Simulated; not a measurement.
# Screened interactions in CeO2 (Fm-3m)

How strongly is the local Coulomb interaction screened in CeO2 (Fm-3m)?

Method: non-magnetic PBE, then constrained RPA, plane waves, PAW.

## (1) The starting structure

The structure is cubic, space group Fm-3m (No. 225). The conventional cell has a = 5.407 Å, b = 5.407 Å, c = 5.407 Å, α = 90.00°, β = 90.00°, γ = 90.00°. Nearest to Ce lie 8 O at 2.34 Å. Nearest to O lie 4 Ce at 2.34 Å. Farther neighbours and most contacts between anions are not listed.

As a file:

```cif
data_structure
_symmetry_space_group_name_H-M 'P 1'
_symmetry_Int_Tables_number 1
_cell_length_a 3.8235
_cell_length_b 3.8235
_cell_length_c 3.8235
_cell_angle_alpha 60.000
_cell_angle_beta 60.000
_cell_angle_gamma 60.000
_cell_volume 39.53
loop_
_atom_site_label
_atom_site_type_symbol
_atom_site_fract_x
_atom_site_fract_y
_atom_site_fract_z
_atom_site_occupancy
Ce1 Ce 0.00000 0.00000 0.00000 1
O2 O 0.25000 0.25000 0.25000 1
O3 O 0.75000 0.75000 0.75000 1
```

The cell and positions come from the Crystallography Open Database and are kept as given unless a step says otherwise. The program's search for lower electronic states was switched off, so nothing shows that the state found is the lowest. Spin-orbit coupling is left out unless a step names it. The default PAW set here is soft_2. Its files were made with PBE.

## (2) PBE bands and orbital weights

This step: DFT, PBE, plane waves, PAW.

Input file input.yaml:

```yaml
crystal:
  lattice:
    - [-2.70365, -2.70365, 0.0]
    - [-2.70365, 0.0, -2.70365]
    - [0.0, -2.70365, -2.70365]
  atoms:
    - { symbol: Ce, position: [0.0, 0.0, 0.0] }
    - { symbol: O, position: [0.25, 0.25, 0.25] }
    - { symbol: O, position: [0.75, 0.75, 0.75] }
kpoints:
  mp_grid: { grid: [12, 12, 12] }
  band_path:
    path:
      - [[0.0, 0.0, 0.0], [0.5, 0.0, 0.5], [0.625, 0.25, 0.625]]
      - [[0.375, 0.375, 0.75], [0.0, 0.0, 0.0], [0.5, 0.5, 0.5], [0.5, 0.25, 0.75], [0.5, 0.0, 0.5]]
    npoints: 10
hamiltonian:
  xc: pbe
scf:
  occupations: { method: gaussian, width: 0.08 }
  n_extra_bands: 21
  max_iter: 150
  lower_state_search: "off"
output:
  eigenvalues: true
  fatbands: true
  write_density: true
  write_potential: true
  elf: true
  volumetric_format: npy
```

On the command line:

```console
$ dft run input.yaml --threads 4 --pin off --max-ram 14745MiB --backend cpu --events-out ev --progress --plain --runs-dir out
```

Numbers of over 12 decimals in the logs are rounded to 6 here.

Output:

```text
Ce: projections on atomic orbitals take those of the free atom [Kr 4d10] 4f1 5s2 5p6 5d1 6s2, of charge +0.00 (hamiltonian.pseudopotentials.projection_atoms); the dataset's partial waves leave at most 1.4e-5 of an orbital's norm unspanned inside its sphere
scf.n_extra_bands = 21 over 12 filled bands (N_el = 24.0): the run solves 33 bands
Engine: dft, aarch64-unknown-linux-gnu
Pseudopotentials: kind: paw
Pseudopotential: Ce, paw, valence charge 12, recommended cutoff 420 eV (normal), Ce.paw
Pseudopotential: O, paw, valence charge 6, recommended cutoff 420 eV (normal), O.paw
Functional definition: PBE
  parameter kappa = 0.804
  parameter beta = 0.066725
  exchange = pbe_x(kappa = kappa, mu = beta*pi^2/3)
  correlation = pbe_c(beta = beta)
Crystal: 3 atoms, lattice volume = 39.526 Å³
Basis set: ecut = 420 eV, 749 PW (Γ)
Bands: 33, of which v1, the nominal top of the filled ones, is band 12 counted from 1 (11 counted from 0)
Symmetry: 48 space group operations
Space group: Fm-3m (ITA 225), of the structure as read, at distance tolerance 3.4e-5 Å
k-points: 72 of 1728
Non-local potential: Ce, projectors of the file, l = 0: 3, l = 1: 2, l = 2: 2, l = 3: 3
Non-local potential: O, projectors of the file, l = 0: 2, l = 1: 2, l = 2: 1
PAW form: soft (Blöchl's): semilocal exchange-correlation on the pseudo side does not see the compensation charge
PAW one-centre angular grid: Ce, 590 points (default); XC on 64 Gauss nodes
PAW one-centre angular grid: O, 110 points (default); XC on 64 Gauss nodes
Initial density: superposition of atomic densities (neutral atoms: chi_scale 0, normalization atom), corrected by the library's trained network
Initial wavefunctions: pseudopotential atomic-orbital guess
Functional: x = pbe(κ = 0.804, μ = 0.219515), c = pbe(β = 0.066725)
SCF iter   1: F=—  HF=-7715.800773 eV  |F-HF|=—  |Δ(HF+E_count)|=         —  Δρ=4.33e-3  dr2=4.37e-3  ethr=1.77e-3  ⟨swp⟩=5.2  Hψ=11578  notcnv=0  defer=384
preconditioner: auto → none  [insulator: Δε(μ)=2.019 eV  Ē_g=19.372 eV  σ=0.080 eV  W_gap=1.00  n_scr=14 (ndim 8)  ℏωp=27.7 eV  f_vac=0.032  D(μ)=0.00/eV (n_scr^D=0)  ε∞_Penn≈3.0]
SCF iter   2: F=—  HF=-7715.804919 eV  |F-HF|=—  |Δ(HF+E_count)|=   4.15e-3  Δρ=7.22e-3  dr2=2.25e-2  ethr=1.82e-5  ⟨swp⟩=2.9  Hψ=4282  notcnv=0  defer=539
SCF iter   3: F=—  HF=-7715.805427 eV  |F-HF|=—  |Δ(HF+E_count)|=   5.08e-4  Δρ=6.81e-3  dr2=2.03e-2  ethr=1.82e-5  ⟨swp⟩=2.0  Hψ=2736  notcnv=0  defer=539
SCF iter   4: F=—  HF=-7715.803702 eV  |F-HF|=—  |Δ(HF+E_count)|=   1.73e-3  Δρ=2.31e-3  dr2=2.18e-3  ethr=1.82e-5  ⟨swp⟩=2.8  Hψ=2408  notcnv=0  defer=539
SCF iter   5: F=—  HF=-7715.803800 eV  |F-HF|=—  |Δ(HF+E_count)|=   9.82e-5  Δρ=2.55e-4  dr2=2.64e-5  ethr=9.09e-6  ⟨swp⟩=1.0  Hψ=1368  notcnv=0  defer=539
SCF iter   6: F=—  HF=-7715.803809 eV  |F-HF|=—  |Δ(HF+E_count)|=   9.01e-6  Δρ=3.84e-5  dr2=3.17e-7  ethr=1.10e-7  ⟨swp⟩=2.3  Hψ=1881  notcnv=0  defer=539
SCF iter   7: F=-7715.803809 eV  HF=-7715.803809 eV  |F-HF|=1.71e-9  |Δ(HF+E_count)|=   3.79e-7  Δρ=6.18e-6  dr2=2.15e-8  ethr=4.17e-10  ⟨swp⟩=8.0  Hψ=12684  notcnv=0
SCF 1 converged in 7 iterations: F = -7715.803809 eV  dr2 = 2.15e-8
  greatest PAW one-centre occupation: 0.988 electrons in one spin orbital (limit 2), on the Ce atom at site 0 (counted from 0), in its partial waves of l = 0
NSCF: frozen V_eff on 62 k-points
SCF converged after 7 iterations
Free energy (F): -7715.803809 eV
Harris-Foulkes:  -7715.803809 eV  (|F-HF|=1.71e-9)
Internal energy: -7715.803809 eV  (E = F + TS)
E sigma→0 (E₀):  -7715.803809 eV
Fermi energy:    12.237460 eV
--- Per-component energies (eV) ---
  E_band       = 32.012314
  E_kinetic    = 740.507936
  E_local      = -918.589265  (includes V_loc(G=0)·N_el)
  E_nonlocal   = 31.558831
  E_hartree    = 327.461140
  E_xc         = -380.206450
  E_vxc        = -448.057355  (∫ρ·V_xc dr)
  E_paw        = -5785.925017  (= ΣΔE_a)
  E_vpaw       = -28.332907  (= ΣTr[D̂ρ^β])
  E_aug_tail   = 0.004861  (compensation charges beyond the density's cutoff)
  E_ewald      = -1730.615845
  E_smearing   = -0.000000  (= −TS)
  E_closure    = 0.000000  (closes the sum)
  Σ components = -7715.803809   (vs F -7715.803809, Δ=0.00e0)
--- Band table (eV; the first three rows and the last of 72) ---
  k-point 0: bands = [... 8 lower, 7.3436, 10.6193, 10.6193, 10.6193, 13.5626, 13.5626, 13.5626, 13.8152, ... 17 higher]
  k-point 1: bands = [... 8 lower, 7.5252, 10.5529, 10.5925, 10.5925, 13.5560, 13.5560, 13.5633, 13.8241, ... 17 higher]
  k-point 2: bands = [... 8 lower, 8.0175, 10.3931, 10.5258, 10.5258, 13.5337, 13.5337, 13.5650, 13.8465, ... 17 higher]
  k-point 71: bands = [... 8 lower, 10.1741, 10.1741, 10.4963, 10.5547, 13.3031, 13.4266, 13.4266, 13.6735, ... 17 higher]
```

Run time: 2.2 s. Hardware: 4 threads of Arm Neoverse V1, shared host; peak memory 0.38 GiB.

This step gave:

- filled bands: 12
- gap: 1.982 eV
- valence top at: k = (0.263, 0.263, 0.525)
- conduction bottom at: L
- least direct gap: 2.081 eV

The gap is indirect, with the least direct gap 0.10 eV higher.

Electronic bands along the path, in eV, zero at the Fermi level:

```tsv
point	band 9	band 10	band 11	band 12	band 13	band 14	band 15	band 16
Γ	-4.89	-1.62	-1.62	-1.62	1.33	1.33	1.33	1.58
halfway	-3.46	-3.37	-1.28	-1.28	1.16	1.34	1.34	1.47
X	-2.19	-1.81	-1.81	-1.63	1.03	1.14	1.14	1.31
halfway	-2.22	-1.99	-1.70	-1.61	1.09	1.12	1.15	1.31
U	-2.44	-2.29	-1.77	-1.32	1.08	1.18	1.21	1.31
jump to K	-2.44	-2.29	-1.77	-1.32	1.08	1.18	1.21	1.31
halfway	-3.19	-2.53	-2.16	-1.15	1.17	1.27	1.35	1.56
Γ	-4.89	-1.62	-1.62	-1.62	1.33	1.33	1.33	1.58
halfway	-3.56	-2.01	-1.78	-1.78	1.26	1.26	1.33	1.50
L	-2.27	-2.22	-1.80	-1.80	0.99	1.18	1.18	1.33
halfway	-3.15	-2.11	-1.89	-1.22	1.04	1.18	1.27	1.33
W	-2.06	-2.06	-1.74	-1.68	1.07	1.19	1.19	1.44
halfway	-2.16	-1.90	-1.78	-1.65	1.10	1.13	1.15	1.31
X	-2.19	-1.81	-1.81	-1.63	1.03	1.14	1.14	1.31
```

Of the projections kept (Ce 5d, Ce 4f, O 2p), the largest for each band there; the rest of the weight can lie on other orbitals:

```tsv
point	band 9	band 10	band 11	band 12	band 13	band 14	band 15	band 16
Γ	O 2p 0.68	O 2p 0.73	O 2p 0.73	O 2p 0.73	Ce 4f 1.00	Ce 4f 1.00	Ce 4f 1.00	Ce 4f 0.96
X	O 2p 0.80	O 2p 0.85	O 2p 0.85	O 2p 0.74	Ce 4f 1.00	Ce 4f 1.00	Ce 4f 1.00	Ce 4f 0.98
U	O 2p 0.79	O 2p 0.77	O 2p 0.76	O 2p 0.89	Ce 4f 0.98	Ce 4f 1.00	Ce 4f 0.97	Ce 4f 0.97
K	O 2p 0.79	O 2p 0.77	O 2p 0.76	O 2p 0.89	Ce 4f 0.98	Ce 4f 1.00	Ce 4f 0.97	Ce 4f 0.97
Γ	O 2p 0.68	O 2p 0.73	O 2p 0.73	O 2p 0.73	Ce 4f 1.00	Ce 4f 1.00	Ce 4f 1.00	Ce 4f 0.96
L	O 2p 0.81	O 2p 0.89	O 2p 0.76	O 2p 0.76	Ce 4f 0.99	Ce 4f 1.00	Ce 4f 1.00	Ce 4f 1.00
```

Electrostatic potential energy in the ac plane of a cell with a along [110], b along [-110] and c along [001] of the cube at fractional y = 0.000, with atoms of Ce and O within 0.2 Å of it. With pseudopotentials it is smooth inside the atoms' cores, unlike the true potential.

Values in eV, 8 rows by 16 columns, each cell a mean:
```
-40 -23   3  12  12   9 -13 -37 -40 -23   3  12  12   9 -13 -37
 -2   6   8 -22 -29  -1   9   0  -2   6   8 -22 -29  -1   9   0
 14  15  12 -12 -18   6  16  15  14  15  12 -12 -18   6  16  15
 16  16  16  15  15  16  16  16  16  16  16  15  15  16  16  16
 16  16  16  14  12  15  16  16  16  16  16  14  12  15  16  16
 13  14  10 -22 -29   1  15  13  13  14  10 -22 -29   1  15  13
-12   0   8 -12 -19   3   4  -9 -12   0   8 -12 -19   3   4  -9
-45 -28   1  13  14   8 -18 -42 -45 -28   1  13  14   8 -18 -42
```
Columns run along a (7.6 Å; values clipped at the 3rd and 97th percentile), rows up along c (5.4 Å), edges of the conventional cell, whose origin can differ from the input's. Atoms in or near the plane, at fractional coordinates: Ce at (0.50, 0.00), Ce at (0.00, 0.00), O at (0.75, 0.75), O at (0.25, 0.75), O at (0.75, 0.25), O at (0.25, 0.25).

ELF in the ac plane of a cell with a along [110], b along [-110] and c along [001] of the cube at fractional y = 0.000, with atoms of Ce and O within 0.2 Å of it. It is the smooth field of the valence electrons, not physical close to the nuclei.

Values, 8 rows by 16 columns, each cell a mean:
```
0.65 0.78 0.35 0.40 0.47 0.32 0.66 0.71 0.65 0.78 0.35 0.40 0.47 0.32 0.66 0.71
0.51 0.29 0.55 0.71 0.63 0.68 0.32 0.45 0.51 0.29 0.55 0.71 0.63 0.68 0.32 0.45
0.03 0.18 0.64 0.74 0.73 0.73 0.33 0.04 0.03 0.18 0.64 0.74 0.73 0.73 0.33 0.04
0.01 0.06 0.19 0.30 0.32 0.23 0.09 0.02 0.01 0.06 0.19 0.30 0.32 0.23 0.09 0.02
0.02 0.08 0.30 0.47 0.50 0.38 0.16 0.03 0.02 0.08 0.30 0.47 0.50 0.38 0.16 0.03
0.05 0.18 0.67 0.72 0.63 0.76 0.34 0.06 0.05 0.18 0.67 0.72 0.63 0.76 0.34 0.06
0.70 0.44 0.48 0.72 0.72 0.61 0.34 0.63 0.70 0.44 0.48 0.72 0.72 0.61 0.34 0.63
0.45 0.79 0.39 0.26 0.29 0.24 0.73 0.62 0.45 0.79 0.39 0.26 0.29 0.24 0.73 0.62
```
Columns run along a (7.6 Å), rows up along c (5.4 Å), edges of the conventional cell, whose origin can differ from the input's. Atoms in or near the plane, at fractional coordinates: Ce at (0.50, 0.00), Ce at (0.00, 0.00), O at (0.75, 0.75), O at (0.25, 0.75), O at (0.75, 0.25), O at (0.25, 0.25).

## (3) Constrained RPA: Ce f, bands c1 to c7, 6×6×6 mesh, medium accuracy

Constrained RPA screens the interaction with every transition except those inside the target bands, which a later many-body model would treat itself.

This step: constrained RPA on PBE, plane waves, PAW.

input.yaml, the sections that differ from step 2:

```yaml
kpoints:
  mp_grid: { grid: [12, 12, 12] }
output:
  crpa:
    kmesh: [6, 6, 6]
    target_bands: [c1, c7]
    projections: [{ species: Ce, l: f, shell: 4 }]
  local_orbitals:
    kmesh: [6, 6, 6]
    orbitals: [{ species: Ce, l: f, shell: 4 }]
    window: { bands: [c1, c7] }
    seedname: lo
# crystal, hamiltonian, scf: as in step 2
```

Output:

```text
[...]
Crystal: 3 atoms, lattice volume = 39.526 Å³
Basis set: ecut = 420 eV, 749 PW (Γ)
Bands: 33, of which v1, the nominal top of the filled ones, is band 12 counted from 1 (11 counted from 0)
Symmetry: 48 space group operations
[...]
k-points: 72 of 1728
[...]
SCF iter   1: F=—  HF=-7715.800774 eV  |F-HF|=—  |Δ(HF+E_count)|=         —  Δρ=4.33e-3  dr2=4.37e-3  ethr=1.77e-3  ⟨swp⟩=5.2  Hψ=11578  notcnv=0  defer=385
[...]
SCF iter   7: F=-7715.803809 eV  HF=-7715.803809 eV  |F-HF|=1.72e-9  |Δ(HF+E_count)|=   3.79e-7  Δρ=6.18e-6  dr2=2.15e-8  ethr=4.17e-10  ⟨swp⟩=8.0  Hψ=12685  notcnv=0
SCF 1 converged in 7 iterations: F = -7715.803809 eV  dr2 = 2.15e-8
[...]
NSCF: frozen V_eff on 19 k-points
[...]
cRPA screening: q 1/216
cRPA screening: q 2/216
cRPA screening: q 10/216 (q-point 3)
cRPA screening: q 18/216 (q-point 4)
cRPA screening: q 22/216 (q-point 8)
cRPA screening: q 28/216 (q-point 9)
cRPA screening: q 52/216 (q-point 10)
cRPA screening: q 76/216 (q-point 11)
cRPA screening: q 100/216 (q-point 12)
cRPA screening: q 112/216 (q-point 15)
cRPA screening: q 118/216 (q-point 16)
cRPA screening: q 142/216 (q-point 17)
cRPA screening: q 154/216 (q-point 22)
cRPA screening: q 157/216 (q-point 52)
cRPA screening: q 181/216 (q-point 53)
cRPA screening: q 205/216 (q-point 59)
SCF converged after 7 iterations
Free energy (F): -7715.803809 eV
[...]
Internal energy: -7715.803809 eV  (E = F + TS)
E sigma→0 (E₀):  -7715.803809 eV
Fermi energy:    12.237460 eV
[...]
--- Band table (eV; the first three rows and the last of 72) ---
  k-point 0: bands = [... 8 lower, 7.3436, 10.6193, 10.6193, 10.6193, 13.5626, 13.5626, 13.5626, 13.8152, ... 17 higher]
  k-point 1: bands = [... 8 lower, 7.5252, 10.5529, 10.5925, 10.5925, 13.5560, 13.5560, 13.5633, 13.8241, ... 17 higher]
  k-point 2: bands = [... 8 lower, 8.0175, 10.3931, 10.5258, 10.5258, 13.5337, 13.5337, 13.5650, 13.8465, ... 17 higher]
  k-point 71: bands = [... 8 lower, 10.1741, 10.1741, 10.4963, 10.5547, 13.3031, 13.4266, 13.4266, 13.6735, ... 17 higher]
--- cRPA (band scheme, projected local orbitals): target bands 13..19 (1-based), 7 Wannier function(s), 6×6×6 mesh, 38 bands' worth read of 43 solved, ecut_chi 136.0 eV, v(q+G=0) probe_charge, pair densities all_electron ---
  bands read: the sum over 38 bands ends inside a degenerate multiplet in 11 slots, whose members it reads at an even weight; the widest, k=0: bands 38 to 40 (counted from 1) at 1/3 each
  χ-basis size per q: N_G = 136..150
  window electrons = 0.0000, filled by tetrahedron_uncorrected; constrained ε̄⁻¹(q = 0, 0) head = 0.133809; min gauge Gram eig = 0.7398
  Kanamori averages over each shell's own Wannier functions (sites counted from 0, functions from 1):
    Site 0, 4F, 7 of 7 f orbitals (Wannier functions 1, 2, 3, 4, 5, 6, 7; wannier90's mr 1, 2, 3, 4, 5, 6, 7):
      screened: U = 3.5487 eV, U' = 2.5504 eV, J = 0.4684 eV
      screened f-shell averages: U_bar = F0 = 2.6930 eV, J_bar = 0.6110 eV
      screened, to within: U = 9.8e-3 eV, U' = 9.8e-3 eV, J = 9.8e-4 eV
      screened f-shell averages, to within: U_bar = 8.1e-3 eV, J_bar = 1.3e-3 eV
      bare: V = 23.3141 eV, V' = 21.9537 eV, J = 0.6283 eV
      bare f-shell averages: V_bar = F0 = 22.1480 eV, J_bar = 0.8227 eV
  Hermiticity witness max|P − P†| over intra, direct and exchange elements: 1.78e-14 eV (screened), 1.07e-14 eV (bare)
  Reality witness max|Im| over intra, direct and exchange elements: 1.56e-18 eV (screened), 6.89e-19 eV (bare)
```

It took 5.5 min on 4 threads; peak memory 0.69 GiB.

Numbers from this step:

- U: 3.549 eV
- U prime (inter-orbital): 2.550 eV
- J: 0.4684 eV
- bare V: 23.31 eV
- bare J: 0.6283 eV
- stated bound on U: 0.009795 eV
- U over bare V: 0.1522
- electrons in the window: 0
- head of the constrained inverse dielectric matrix: 0.1338
- least eigenvalue of the projection's overlap: 0.7398
- target functions: 7
- bands in the sums: 38
- r.m.s. miss of the model bands: 0.001071 eV
- width of the target bands: 1.271 eV
- weight of the projected orbitals in the window: 0.9205

On the Ce f shell, screening brings the on-site interaction from 23.3 eV down to U = 3.55 eV.

Kanamori averages over each shell's functions. Crpa shells, by row:

```tsv
site	element	shell	orbitals	U (eV)	U' (eV)	J (eV)	bare V (eV)	bare V' (eV)	bare J (eV)	bound on U (eV)
1	Ce	4F	7	3.549	2.55	0.4684	23.31	21.95	0.6283	0.009795
```

Density-density elements U_iijj, eV. U matrix, by row:

```tsv
orbital	Ce1 fz3	Ce1 fxz2	Ce1 fyz2	Ce1 fz(x2-y2)	Ce1 fxyz	Ce1 fx(x2-3y2)	Ce1 fy(3x2-y2)
Ce1 fz3	3.431	2.872	2.872	2.598	2.438	2.205	2.205
Ce1 fxz2	2.872	3.739	2.59	2.704	2.535	2.302	2.322
Ce1 fyz2	2.872	2.59	3.739	2.704	2.535	2.322	2.302
Ce1 fz(x2-y2)	2.598	2.704	2.704	3.449	2.594	2.641	2.641
Ce1 fxyz	2.438	2.535	2.535	2.594	3.016	2.496	2.496
Ce1 fx(x2-3y2)	2.205	2.302	2.322	2.641	2.496	3.734	3.186
Ce1 fy(3x2-y2)	2.205	2.322	2.302	2.641	2.496	3.186	3.734
```

Exchange elements U_ijji, eV. J matrix, by row:

```tsv
orbital	Ce1 fz3	Ce1 fxz2	Ce1 fyz2	Ce1 fz(x2-y2)	Ce1 fxyz	Ce1 fx(x2-3y2)	Ce1 fy(3x2-y2)
Ce1 fz3	-	0.326	0.326	0.737	0.666	0.369	0.369
Ce1 fxz2	0.326	-	0.584	0.495	0.443	0.441	0.452
Ce1 fyz2	0.326	0.584	-	0.495	0.443	0.452	0.441
Ce1 fz(x2-y2)	0.737	0.495	0.495	-	0.31	0.574	0.574
Ce1 fxyz	0.666	0.443	0.443	0.31	-	0.532	0.532
Ce1 fx(x2-3y2)	0.369	0.441	0.452	0.574	0.532	-	0.274
Ce1 fy(3x2-y2)	0.369	0.452	0.441	0.574	0.532	0.274	-
```

Projected local orbitals of the target window. The electronic bands at the labelled points (eV, zero at the Fermi level; # counts the bands kept):

```tsv
point	#1	#2	#3	#4
Γ	1.33	1.33	1.33	1.58
halfway	1.16	1.34	1.34	1.47
X	1.03	1.14	1.14	1.31
halfway	1.09	1.12	1.15	1.31
U	1.08	1.18	1.21	1.31
jump to K	1.08	1.18	1.21	1.31
halfway	1.17	1.28	1.35	1.55
Γ	1.33	1.33	1.33	1.58
halfway	1.26	1.26	1.33	1.50
L	0.99	1.18	1.18	1.33
halfway	1.04	1.18	1.27	1.33
W	1.06	1.19	1.19	1.44
halfway	1.10	1.14	1.15	1.31
X	1.03	1.14	1.14	1.31
```

The same for Kohn-Sham, solved directly:

```tsv
point	#1	#2	#3	#4
Γ	1.33	1.33	1.33	1.58
X	1.03	1.14	1.14	1.31
U	1.08	1.18	1.21	1.31
K	1.08	1.18	1.21	1.31
Γ	1.33	1.33	1.33	1.58
L	0.99	1.18	1.18	1.33
W	1.07	1.19	1.19	1.44
X	1.03	1.14	1.14	1.31
```

The first set of electronic bands as a text plot (rows in eV, shown from 1.0 to 1.7 only):

```
    1.7 |      *                           **       *
    1.7 |   *                    *                   *
    1.6 |    ** *******          *                             **
    1.6 |   *         ***       * **      **         **       **
    1.6 |***           * **    *    ******                    *
    1.6 |    **            **** *                     **     *
    1.5 |               *      *                       *    **
    1.5 |                *     *            *           *   *
    1.5 |      *          *                              ***
    1.4 |                  * **                          **
    1.4 |       *           *                              *
    1.4 |                   *                *          *
    1.3 |  ***** ***       * ********       ********** *    *
    1.3 |**     *   ******* *     **********          *      ****
    1.3 |  *               *    **         *           *
    1.3 |   *    *           ***  **        *        ** *
    1.2 |    **           * *    *           **     *
    1.2 |         **     ***                   **************
    1.2 |      *    *  ***      *                           ***
    1.1 |       *    ****      *                              ***
    1.1 |              **    **                *             **
    1.1 |        *       ****                           *****
    1.0 |         *****                              ***       **
    1.0 |                                       *****
         Γ           X  U|K            Γ         L        W     X
```

Onsite levels, by row:

```tsv
orbital	level less Fermi level (eV)
Ce1 fz3	1.389
Ce1 fxz2	1.377
Ce1 fyz2	1.377
Ce1 fz(x2-y2)	1.369
Ce1 fxyz	1.923
Ce1 fx(x2-3y2)	1.382
Ce1 fy(3x2-y2)	1.382
```

Largest distinct elements between sites. Hoppings, by row:

```tsv
from	to	cell	distance (Å)	t (eV)
Ce1 fx(x2-3y2)	Ce1 fx(x2-3y2)	-1 0 1	3.824	0.0573
Ce1 fz3	Ce1 fz3	1 0 0	3.824	0.0533
Ce1 fxz2	Ce1 fyz2	0 -1 1	3.824	-0.0512
Ce1 fyz2	Ce1 fyz2	1 0 0	3.824	0.0496
Ce1 fxyz	Ce1 fxyz	0 1 -1	3.824	-0.0468
Ce1 fx(x2-3y2)	Ce1 fxz2	-1 1 0	3.824	-0.0455
Ce1 fz3	Ce1 fz3	0 -1 0	3.824	0.0422
Ce1 fz(x2-y2)	Ce1 fz(x2-y2)	1 0 0	3.824	-0.0408
Ce1 fz3	Ce1 fz3	-1 1 1	5.407	0.036
Ce1 fxyz	Ce1 fz3	0 -1 1	3.824	0.0356
Ce1 fz(x2-y2)	Ce1 fy(3x2-y2)	1 -1 0	3.824	-0.0309
Ce1 fxz2	Ce1 fy(3x2-y2)	0 1 -1	3.824	-0.0297
```

(Part 1 of 2 ends here.)

[Paths, hosts, dates, memory and timing lines, banners, echoed tables and standing remarks are left out of the program output.]

[Logs are printed without paths, hosts, clocks, repeated set-up lines and the standing remarks that a program may print on its own settings, such as how far it seeks lower states.]

[Runs of the session that timed out or met a known fault of the program may be left out.]

[Hosts, paths, dates, database ids (printed as entryN), source tags and the programs' standing remarks are cut or masked in the printed files.]
